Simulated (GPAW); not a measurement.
# Ti L₃ ELNES/XANES of TiH (Fm-3m) from DFT, part 2 of 3

Aim: the near-edge shape at the Ti L₃ edge of TiH (Fm-3m), and what the core hole does to it.

GPAW 26.7.0; X-ray absorption from dipole matrix elements to empty bands, plane-wave PAW LDA.

So far. Step 2 (The field without a hole): The mesh shows no gap, so the system is treated as a metal and the core electron is put at the Fermi level (neutral cell). Step 3 (Spectrum without a core hole, Ti atom 1): Main maxima below 30 eV (height): 3.2 eV (4.37), 7.1 eV (1.55) and 21.6 eV (0.47). At an L edge the dipole rule selects empty d (and weakly s) states on the absorber, and the strong line at the onset measures the empty part of its d band.

## Step 5: Spectrum with XCH, Ti atom 1

The holes are 6.6 Å apart. In GPAW the data set carries the hole's charge, so charge=0 means a charged cell and charge=-1 a neutral one. The excited electron is kept in the cell, where it fills the lowest empty states and screens the hole. After the field has converged, empty bands are computed with the density fixed and the dipole matrix elements are summed.

Contents of xas.py:

```python
import numpy as np
from ase import Atoms
from ase.parallel import parprint, paropen
from gpaw import GPAW, PW, FermiDirac, Mixer, MixerDif, setup_paths
from gpaw.test import gen
setup_paths.insert(0, '.')
gen('Ti', name='fch2p', xcname='LDA', corehole=(2, 1, 1), write_xml=True)
from gpaw.mpi import world
world.barrier()

atoms = Atoms('Ti13H13',
    cell=[[6.26909166, 0, 2.08969722],
     [0, -2.08969722, -6.26909166],
     [-2.08969722, 6.26909166, 0]],
    scaled_positions=[[0, 0, 0],
     [0.46153846, 0.15384615, 0.38461538],
     [0.38461538, 0.46153846, 0.15384615],
     [0.15384615, 0.38461538, 0.46153846],
     [0.92307692, 0.30769231, 0.76923077],
     [0.07692308, 0.69230769, 0.23076923],
     [0.84615385, 0.61538462, 0.53846154],
     [0.69230769, 0.23076923, 0.07692308],
     [0.61538462, 0.53846154, 0.84615385],
     [0.23076923, 0.07692308, 0.69230769],
     [0.76923077, 0.92307692, 0.30769231],
     [0.53846154, 0.84615385, 0.61538462],
     [0.30769231, 0.76923077, 0.92307692],
     [0.42307692, 0.80769231, 0.26923077],
     [0.88461538, 0.96153846, 0.65384615],
     [0.80769231, 0.26923077, 0.42307692],
     [0.57692308, 0.19230769, 0.73076923],
     [0.34615385, 0.11538462, 0.03846154],
     [0.5, 0.5, 0.5],
     [0.26923077, 0.42307692, 0.80769231],
     [0.11538462, 0.03846154, 0.34615385],
     [0.03846154, 0.34615385, 0.11538462],
     [0.65384615, 0.88461538, 0.96153846],
     [0.19230769, 0.73076923, 0.57692308],
     [0.96153846, 0.65384615, 0.88461538],
     [0.73076923, 0.57692308, 0.19230769]],
    pbc=True)
atoms.calc = calc = GPAW(legacy_gpaw=True, mode=PW(430), xc='LDA', setups={0: 'fch2p'},
    kpts={'size': (5, 5, 5), 'gamma': True}, occupations=FermiDirac(0.1),
    charge=-1, mixer=Mixer(0.1, 5, 50), maxiter=150,
    convergence={'density': 0.0001}, txt='scf.txt')
energy = atoms.get_potential_energy() + calc.get_reference_energy()
ef = calc.get_fermi_level()
out = dict(energy=energy, fermi=ef, forces=atoms.get_forces().tolist())
parprint(f'all-electron energy {energy:.4f} eV, Fermi level {ef:.4f} eV')
ev = np.array([[calc.get_eigenvalues(k, s) for k in range(len(calc.get_ibz_k_points()))] for s in range(calc.get_number_of_spins())])
out['homo'], out['lumo'], out['counts'] = ev[ev < ef].max(), ev[ev > ef].min(), sorted(set((ev < ef).sum((0, 2)).tolist()))
out['filled'] = (ev[:, 0] < ef).sum(1).tolist()

from ase.units import Ha
from gpaw.xas import dipole_matrix_elements
nb = int(calc.get_number_of_electrons() / 2) + 209
top, nb = nb, nb + 8 + nb // 12
nscf = calc.fixed_density(kpts={'size': (6, 6, 6), 'gamma': True}, nbands=nb,
    convergence={'bands': top, 'eigenstates': 1e-5}, maxiter=60, txt='nscf.txt')
cell = atoms.cell.array
ops = [cell.T @ U.T @ np.linalg.inv(cell.T) for U in nscf.wfs.kd.symmetry.op_scc]
E = np.arange(-6, 34, 0.1)
fwhm = np.interp(E, [4, 25], [0.9, 3.5])
Y, X, zero, highest = 0, 0, 1e9, 1e9
for spin in range(nscf.get_number_of_spins()):
    wfs = nscf.wfs
    A = dipole_matrix_elements(wfs.setups[0])
    eps = np.zeros((wfs.kd.nibzkpts, nb))
    d = np.zeros((3, A.shape[1], wfs.kd.nibzkpts, nb), complex)
    for kpt in wfs.kpt_u:
        if kpt.s == spin and 0 in kpt.P_ani:
            eps[kpt.k] = kpt.eps_n * Ha
            d[:, :, kpt.k] = (kpt.weight * wfs.nspins / 2) ** 0.5 * np.inner(A, kpt.P_ani[0])
    world.sum(eps)
    world.sum(d)
    T = np.einsum('amkn,bmkn->abkn', d, d.conj()).real
    T = sum(np.einsum('ai,ijkn,bj->abkn', R, T, R) for R in ops) / len(ops)
    empty = eps > ef
    zero, highest = min(zero, eps[empty].min()), min(highest, eps[:, top - 1].min())
    lines = [(eps, T, empty)] if spin == 0 else lines + [(eps, T, empty)]
for eps, T, empty in lines:
    f = np.einsum('aakn->akn', T).reshape(3, -1)
    x = eps.ravel() - zero
    w = np.interp(x, E, fwhm) / 2.35482
    g = np.exp(-0.5 * ((E[:, None] - x) / w) ** 2) / (w * (2 * np.pi) ** 0.5)
    Y = Y + (f * empty.ravel()) @ g.T
    X = X + (f * ~empty.ravel()) @ g.T
out.update(E=E.round(2).tolist(), xas=Y.tolist(), xes=X.tolist(), zero=zero, valid=highest - zero, nk=len(eps), nb=nb)
for i in range(0, len(E), 10):
    parprint(f'{E[i]:7.2f}', *(f'{v:10.3e}' for v in Y[:, i]))
import json
with paropen('out.json', 'w') as f:
    json.dump(out, f)
```

Command:

```sh
OMP_NUM_THREADS=1 mpirun -n 4 gpaw python xas.py
```

Numbers of over 12 decimals in the logs are rounded to 6 here.

Output:

```text
Input parameters:
  charge: -1
  convergence: {density: 0.0001}
  kpts: {gamma: True,
         size: (5, 5, 5)}
  maxiter: 150
  mixer: {backend: pulay,
          beta: 0.1,
          method: separate,
          nmaxold: 5,
          weight: 50}
  mode: {ecut: 430.0,
         name: pw}
  occupations: {fixmagmom: False,
                name: fermi-dirac,
                width: 0.1}
  setups: {0: fch2p}

Initialize ...

[... PAW data sets ...]

Reference energy: -300950.574867  # eV

Spin-paired calculation

[... convergence settings ...]
Symmetries present (total): 6
  [... symmetry matrices ...]

125 k-points: 5 x 5 x 5 Monkhorst-Pack grid
23 k-points in the irreducible part of the Brillouin zone
       k-points in crystal coordinates                weights
   0:     0.00000000    0.00000000    0.00000000          1/125
   1:     0.20000000    0.00000000   -0.20000000          6/125
   2:     0.20000000    0.00000000    0.00000000          6/125
   3:     0.20000000    0.20000000   -0.20000000          6/125
   4:     0.20000000    0.20000000    0.00000000          6/125
   5:     0.20000000    0.20000000    0.20000000          2/125
   6:     0.40000000   -0.20000000   -0.40000000          6/125
   7:     0.40000000   -0.20000000   -0.20000000          6/125
   8:     0.40000000   -0.20000000    0.00000000          6/125
   9:     0.40000000   -0.20000000    0.20000000          6/125
          ...
  22:     0.40000000    0.40000000    0.40000000          2/125

Wave functions: Plane wave expansion
  Cutoff energy: 430.000 eV
  Number of coefficients (min, max): 4778, 4845
  Pulay-stress correction: 0.000000 eV/Ang^3 (de/decut=0.000000)
  Using FFTW library
  Wavefunction extrapolation:
    Improved wavefunction reuse through dual PAW basis

Occupation numbers: Fermi-Dirac:
  width: 0.1000  # eV

Eigensolver
   Davidson(niter=2)

Densities:
  Coarse grid: 32*32*32 grid
  Fine grid: 64*64*64 grid
  Total Charge: 0.000000

Density mixing:
  Method: separate
  Backend: pulay
  Linear mixing parameter: 0.1
  old densities: 5
  Width of damping distribution: 1.1
  Damping of long wavelength oscillations: 50

[... Hamiltonian set-up ...]
Number of atoms: 26
Number of atomic orbitals: 182
Number of bands in calculation: 106
Number of valence electrons: 170
Bands to converge: occupied

... initialized

Initializing position-dependent things.

Density initialized from atomic densities
Creating initial wave functions:
  106 bands from LCAO basis set

          Ti   H    Ti
        H    Ti    H
       Ti H H  TiTi H
        Ti    H
                   Ti
       H  TiTi H H
        H     Ti   H
       Ti   H    Ti

Atomic positions and initial magnetic moments

Positions:
   0 Ti     0.000000    0.000000    0.000000    ( 0.0000,  0.0000,  0.0000)
   1 Ti     2.089697    2.089697    0.000000    ( 0.0000,  0.0000,  0.0000)
   2 Ti     2.089697   -0.000000   -2.089697    ( 0.0000,  0.0000,  0.0000)
   3 Ti    -0.000000    2.089697   -2.089697    ( 0.0000,  0.0000,  0.0000)
   4 Ti     4.179394    4.179394   -0.000000    ( 0.0000,  0.0000,  0.0000)
   5 Ti     0.000000   -0.000000   -4.179394    ( 0.0000,  0.0000,  0.0000)
   6 Ti     4.179394    2.089697   -2.089697    ( 0.0000,  0.0000,  0.0000)
[...]
23 H     -0.000000    2.089697   -4.179394    ( 0.0000,  0.0000,  0.0000)
  24 H      4.179394    4.179394   -2.089697    ( 0.0000,  0.0000,  0.0000)
  25 H      4.179394   -0.000000   -2.089697    ( 0.0000,  0.0000,  0.0000)

Unit cell:
           periodic     x           y           z      points  spacing
  1. axis:    yes    6.269092    0.000000    2.089697    32     0.1780
  2. axis:    yes    0.000000   -2.089697   -6.269092    32     0.1780
  3. axis:    yes   -2.089697    6.269092    0.000000    32     0.1780

  Lengths:   6.608203   6.608203   6.608203
  Angles:  107.457603 107.457603 107.457603

Effective grid spacing dv^(1/3) = 0.1935

iter:   1  -209.157196
iter:   2  -174.454412   -0.22  -1.13
iter:   3  -168.562817   -1.29  -1.29
iter:   4  -167.471438   -0.83  -1.40
iter:   5  -167.676725   -0.48  -1.45
iter:   6  -166.178024   -1.38  -1.73
iter:   7  -170.134288   -0.61  -1.94
iter:   8  -169.060816   -1.21  -1.49
[...]
iter:  12  -167.003015   -1.22  -1.71
iter:  13  -166.094011   -2.01  -1.86
iter:  14  -166.075924   -2.92  -2.38
iter:  15  -166.064748c  -2.97  -2.43
iter:  16  -166.063188c  -3.57  -2.69
iter:  17  -166.061776c  -4.01  -2.86
iter:  18  -166.060593c  -3.91  -2.92
iter:  19  -166.060618c  -4.58  -3.14
iter:  20  -166.060547c  -4.37  -3.21
iter:  21  -166.060362c  -4.98  -3.76
iter:  22  -166.060282c  -5.47  -3.91
iter:  23  -166.060288c  -5.88  -3.94
iter:  24  -166.060306c  -5.92  -4.30c
iter:  25  -166.060296c  -6.52  -4.69c
iter:  26  -166.060301c  -6.70  -4.77c
iter:  27  -166.060316c  -6.87  -5.08c
iter:  28  -166.060308c  -7.29  -5.04c
iter:  29  -166.060307c  -7.61c -5.39c

Converged after 29 iterations.

Dipole moment: (0.000000, -0.000000, -0.000000) |e|*Ang

Energy contributions relative to reference atoms: (reference = -300950.574867)

Kinetic:       +127.343086
Potential:     -124.333937
External:        +0.000000
XC:            -167.673118
Entropy (-ST):   -0.812319
Local:           -0.990178
SIC:             +0.000000
--------------------------
Free energy:   -166.466467
Extrapolated:  -166.060307

Showing only first 2 kpts
 Kpt  Band  Eigenvalues  Occupancy
  0    83      8.35769    1.88885
  0    84      8.35769    1.88885
  0    85      8.42287    1.79709
  0    86      8.42752    1.78844

  1    83      8.46784    1.69919
  1    84      8.51143    1.57014
  1    85      8.54224    1.45716
[...]
Fermi level: 8.64098

No gap
No difference between direct/indirect transitions

Forces in eV/Ang:
  0 Ti    0.00000    0.00000    0.00000
  1 Ti   -0.06794   -0.03392   -0.00674
  2 Ti   -0.03392    0.00674    0.06794
  3 Ti    0.00674   -0.06794    0.03392
  4 Ti   -0.01110    0.03271    0.10628
  5 Ti    0.01110   -0.03271   -0.10628
  6 Ti   -0.00674    0.06794   -0.03392
[...]
23 H     0.00023   -0.00128   -0.00049
 24 H    -0.00326   -0.00016   -0.11792
 25 H     0.00049    0.00023    0.00128
Scalar-relativistic atomic LDA calculation for Ti (Titanium, Z=22)
Core hole in 2p state (2p occupation: 5.0)
600 radial gridpoints.
|------------------------------------------------|
|------------------------------------------------|
[... the atom generator's iteration count ...]

Energy contributions:
-------------------------
Kinetic:     +840.951808
XC:           -38.159691
Potential:  -1637.204215
-------------------------
Total:       -834.412098

state      eigenvalue         ekin         rmax
-----------------------------------------------
1s^2.0 :  -181.064528   235.325042        0.046
2s^2.0 :   -21.363941    42.104594        0.267
2p^5.0 :   -18.159148    41.016682        0.216
3s^2.0 :    -2.935989     9.285554        0.841
3p^6.0 :    -2.056013     8.135234        0.857
3d^2.0 :    -0.698827     5.453742        0.842
4s^2.0 :    -0.456177     1.359564        2.533
4p^0.0 :    -0.296469     0.971318        2.997
-----------------------------------------------
(units: Bohr and Hartree)

Generating PAW setup
Kinetic energy of the core from tauc = 764.206873
Cutoffs:
rc(s)=2.400
rc(p)=2.000
rc(d)=2.000
rc(vbar)=1.800
rc(comp)=2.300
rc(nct)=2.400

Kinetic energy of the core states: 759.942682
Charge: 1.0
Core electrons: 9.0
Valence electrons: 12.0
Pseudo-core charge: 0.000000
Shape function alpha=1.890
Pseudo-electron charge 5.471253
state    eigenvalue         norm
--------------------------------
3s(2) :    -2.935989     0.238035
4s(2) :    -0.456177     1.015353
3p(6) :    -2.056013     0.358445
4p(0) :    -0.296469     0.966031
3d(2) :    -0.698827     0.406904
*d    :     0.301173
--------------------------------

Diagonalizing with gridspacing h=0.050

state   all-electron     PAW
-------------------------------
3s:      -2.935989    -2.936286
3p:      -2.056013    -2.056677
3d:      -0.698827    -0.699422
*f:                   -0.027292
-------------------------------
all-electron energy -301116.6352 eV, Fermi level 8.6410 eV
[...]
31.00  2.198e-04  2.198e-04  2.198e-04
  32.00  2.040e-04  2.040e-04  2.040e-04
  33.00  2.003e-04  2.003e-04  2.003e-04
```

Run time: 10 min. Hardware: 4 MPI ranks of Arm Neoverse V2, shared host; peak memory 0.89 GiB.

The Ti L₃ spectrum, Ti atom 1, excited-electron core hole (neutral cell) (energy from the lowest empty level; intensity scaled to a mean of 1 over the first 20 eV):

```csv
E (eV),intensity
-2.0,0.00
-1.5,0.00
-1.0,0.02
-0.5,0.45
0.0,2.28
0.5,4.12
1.0,4.01
1.5,3.29
2.0,3.35
2.5,3.78
3.0,3.36
3.5,1.85
4.0,0.91
4.5,0.57
5.0,0.37
5.5,0.29
6.0,0.52
6.5,1.04
7.0,1.28
7.5,0.95
8.0,0.57
8.5,0.42
9.0,0.41
9.5,0.41
10.0,0.39
10.5,0.36
11.0,0.33
11.5,0.31
12.0,0.30
12.5,0.29
13.0,0.28
13.5,0.27
14.0,0.28
14.5,0.30
15.0,0.33
15.5,0.37
16.0,0.41
16.5,0.43
17.0,0.43
17.5,0.41
18.0,0.39
18.5,0.38
19.0,0.38
19.5,0.40
20.0,0.43
20.5,0.44
21.0,0.45
21.5,0.45
22.0,0.45
22.5,0.44
23.0,0.43
23.5,0.41
24.0,0.39
24.5,0.36
25.0,0.33
25.5,0.31
26.0,0.30
26.5,0.30
27.0,0.30
27.5,0.31
28.0,0.33
28.5,0.34
29.0,0.35
29.5,0.35
30.0,0.34
30.5,0.33
31.0,0.32
31.5,0.31
32.0,0.30
```

Main maxima below 30 eV (height): 0.7 eV (4.29), 2.6 eV (3.81), 6.9 eV (1.28) and 21.4 eV (0.45). 

The total-energy difference is 454.86 eV. Two terms are added: -1.48 eV, since the hole is spin-paired here and a spin-polarised one costs that much less in the free atom (computed apart); −2.13 eV, a third of the tabulated L₂–L₃ splitting, since the scalar-relativistic hole is their mean. The photon energy is then 451.24 eV. The tabulated edge of the element is 453.8 eV. The functional leaves an error of a few eV in such absolute values.

## Step 6: Reference energy of the supercell

The mesh changes for the next run, so it gets a reference energy of its own.

Contents of scf.py:

```python
import numpy as np
from ase import Atoms
from ase.parallel import parprint, paropen
from gpaw import GPAW, PW, FermiDirac, Mixer, MixerDif, setup_paths
from gpaw.test import gen
setup_paths.insert(0, '.')
gen('Ti', name='nch2p', xcname='LDA', corehole=(2, 1, 0), write_xml=True)
from gpaw.mpi import world
world.barrier()

atoms = Atoms('Ti13H13',
    cell=[[6.26909166, 0, 2.08969722],
     [0, -2.08969722, -6.26909166],
     [-2.08969722, 6.26909166, 0]],
    scaled_positions=[[0, 0, 0],
     [0.46153846, 0.15384615, 0.38461538],
     [0.38461538, 0.46153846, 0.15384615],
     [0.15384615, 0.38461538, 0.46153846],
     [0.92307692, 0.30769231, 0.76923077],
     [0.07692308, 0.69230769, 0.23076923],
     [0.84615385, 0.61538462, 0.53846154],
     [0.69230769, 0.23076923, 0.07692308],
     [0.61538462, 0.53846154, 0.84615385],
     [0.23076923, 0.07692308, 0.69230769],
     [0.76923077, 0.92307692, 0.30769231],
     [0.53846154, 0.84615385, 0.61538462],
     [0.30769231, 0.76923077, 0.92307692],
     [0.42307692, 0.80769231, 0.26923077],
     [0.88461538, 0.96153846, 0.65384615],
     [0.80769231, 0.26923077, 0.42307692],
     [0.57692308, 0.19230769, 0.73076923],
     [0.34615385, 0.11538462, 0.03846154],
     [0.5, 0.5, 0.5],
     [0.26923077, 0.42307692, 0.80769231],
     [0.11538462, 0.03846154, 0.34615385],
     [0.03846154, 0.34615385, 0.11538462],
     [0.65384615, 0.88461538, 0.96153846],
     [0.19230769, 0.73076923, 0.57692308],
     [0.96153846, 0.65384615, 0.88461538],
     [0.73076923, 0.57692308, 0.19230769]],
    pbc=True)
atoms.calc = calc = GPAW(legacy_gpaw=True, mode=PW(430), xc='LDA', setups={0: 'nch2p'},
    kpts={'size': (1, 1, 1), 'gamma': True}, occupations=FermiDirac(0.1),
    charge=0, mixer=Mixer(0.1, 5, 50), maxiter=150,
    convergence={'density': 0.0001}, txt='scf.txt')
energy = atoms.get_potential_energy() + calc.get_reference_energy()
ef = calc.get_fermi_level()
out = dict(energy=energy, fermi=ef, forces=atoms.get_forces().tolist())
parprint(f'all-electron energy {energy:.4f} eV, Fermi level {ef:.4f} eV')
ev = np.array([[calc.get_eigenvalues(k, s) for k in range(len(calc.get_ibz_k_points()))] for s in range(calc.get_number_of_spins())])
out['homo'], out['lumo'], out['counts'] = ev[ev < ef].max(), ev[ev > ef].min(), sorted(set((ev < ef).sum((0, 2)).tolist()))
out['filled'] = (ev[:, 0] < ef).sum(1).tolist()
import json
with paropen('out.json', 'w') as f:
    json.dump(out, f)
```

Command:

```sh
OMP_NUM_THREADS=1 mpirun -n 4 gpaw python scf.py
```

Output:

```text
Input parameters:
  convergence: {density: 0.0001}
  kpts: {gamma: True,
         size: (1, 1, 1)}
  maxiter: 150
  mixer: {backend: pulay,
          beta: 0.1,
          method: separate,
          nmaxold: 5,
          weight: 50}
  mode: {ecut: 430.0,
         name: pw}
  occupations: {fixmagmom: False,
                name: fermi-dirac,
                width: 0.1}
  setups: {0: nch2p}

Initialize ...

[...]
4s(2) :    -0.168799     0.990650
3p(6) :    -1.425558     0.436626
4p(0) :    -0.056429     0.981035
3d(2) :    -0.164024     0.588737
*d    :     0.835976
--------------------------------

Diagonalizing with gridspacing h=0.050

state   all-electron     PAW
-------------------------------
3s:      -2.287902    -2.288205
3p:      -1.425558    -1.426242
3d:      -0.164024    -0.164519
*f:                    0.065395
-------------------------------
all-electron energy -301571.9170 eV, Fermi level 8.4818 eV
[key lines of the parts left out:]
Converged after 30 iterations.
Dipole moment: (0.000000, 0.000000, 0.000000) |e|*Ang
Free energy:   -153.686159
Fermi level: 8.48182
```

The job ended after 8.9 s (4 MPI ranks; peak memory 0.24 GiB).

The run finished; it serves as a test, and its numbers are not taken as the result.

(Continued in part 3 of 3.)

[Banner, clock and machine lines of the logs are left out without a mark of their own.]

[Logs are printed without paths, hosts, clocks, repeated set-up lines and the standing remarks that a program may print on its own settings, such as how far it seeks lower states.]

[Hosts, paths, dates, database ids (printed as entryN), source tags and the programs' standing remarks are cut or masked in the printed files.]

[Lists of maxima count a maximum above −3 eV only where it reaches 4 % of the highest in the window and stands out from its surroundings by 2 % of it (1.5 % where it reaches 55 %); shoulders and weaker maxima are passed over, and of the rest the first, up to two pre-edge ones and the few strongest are named.]
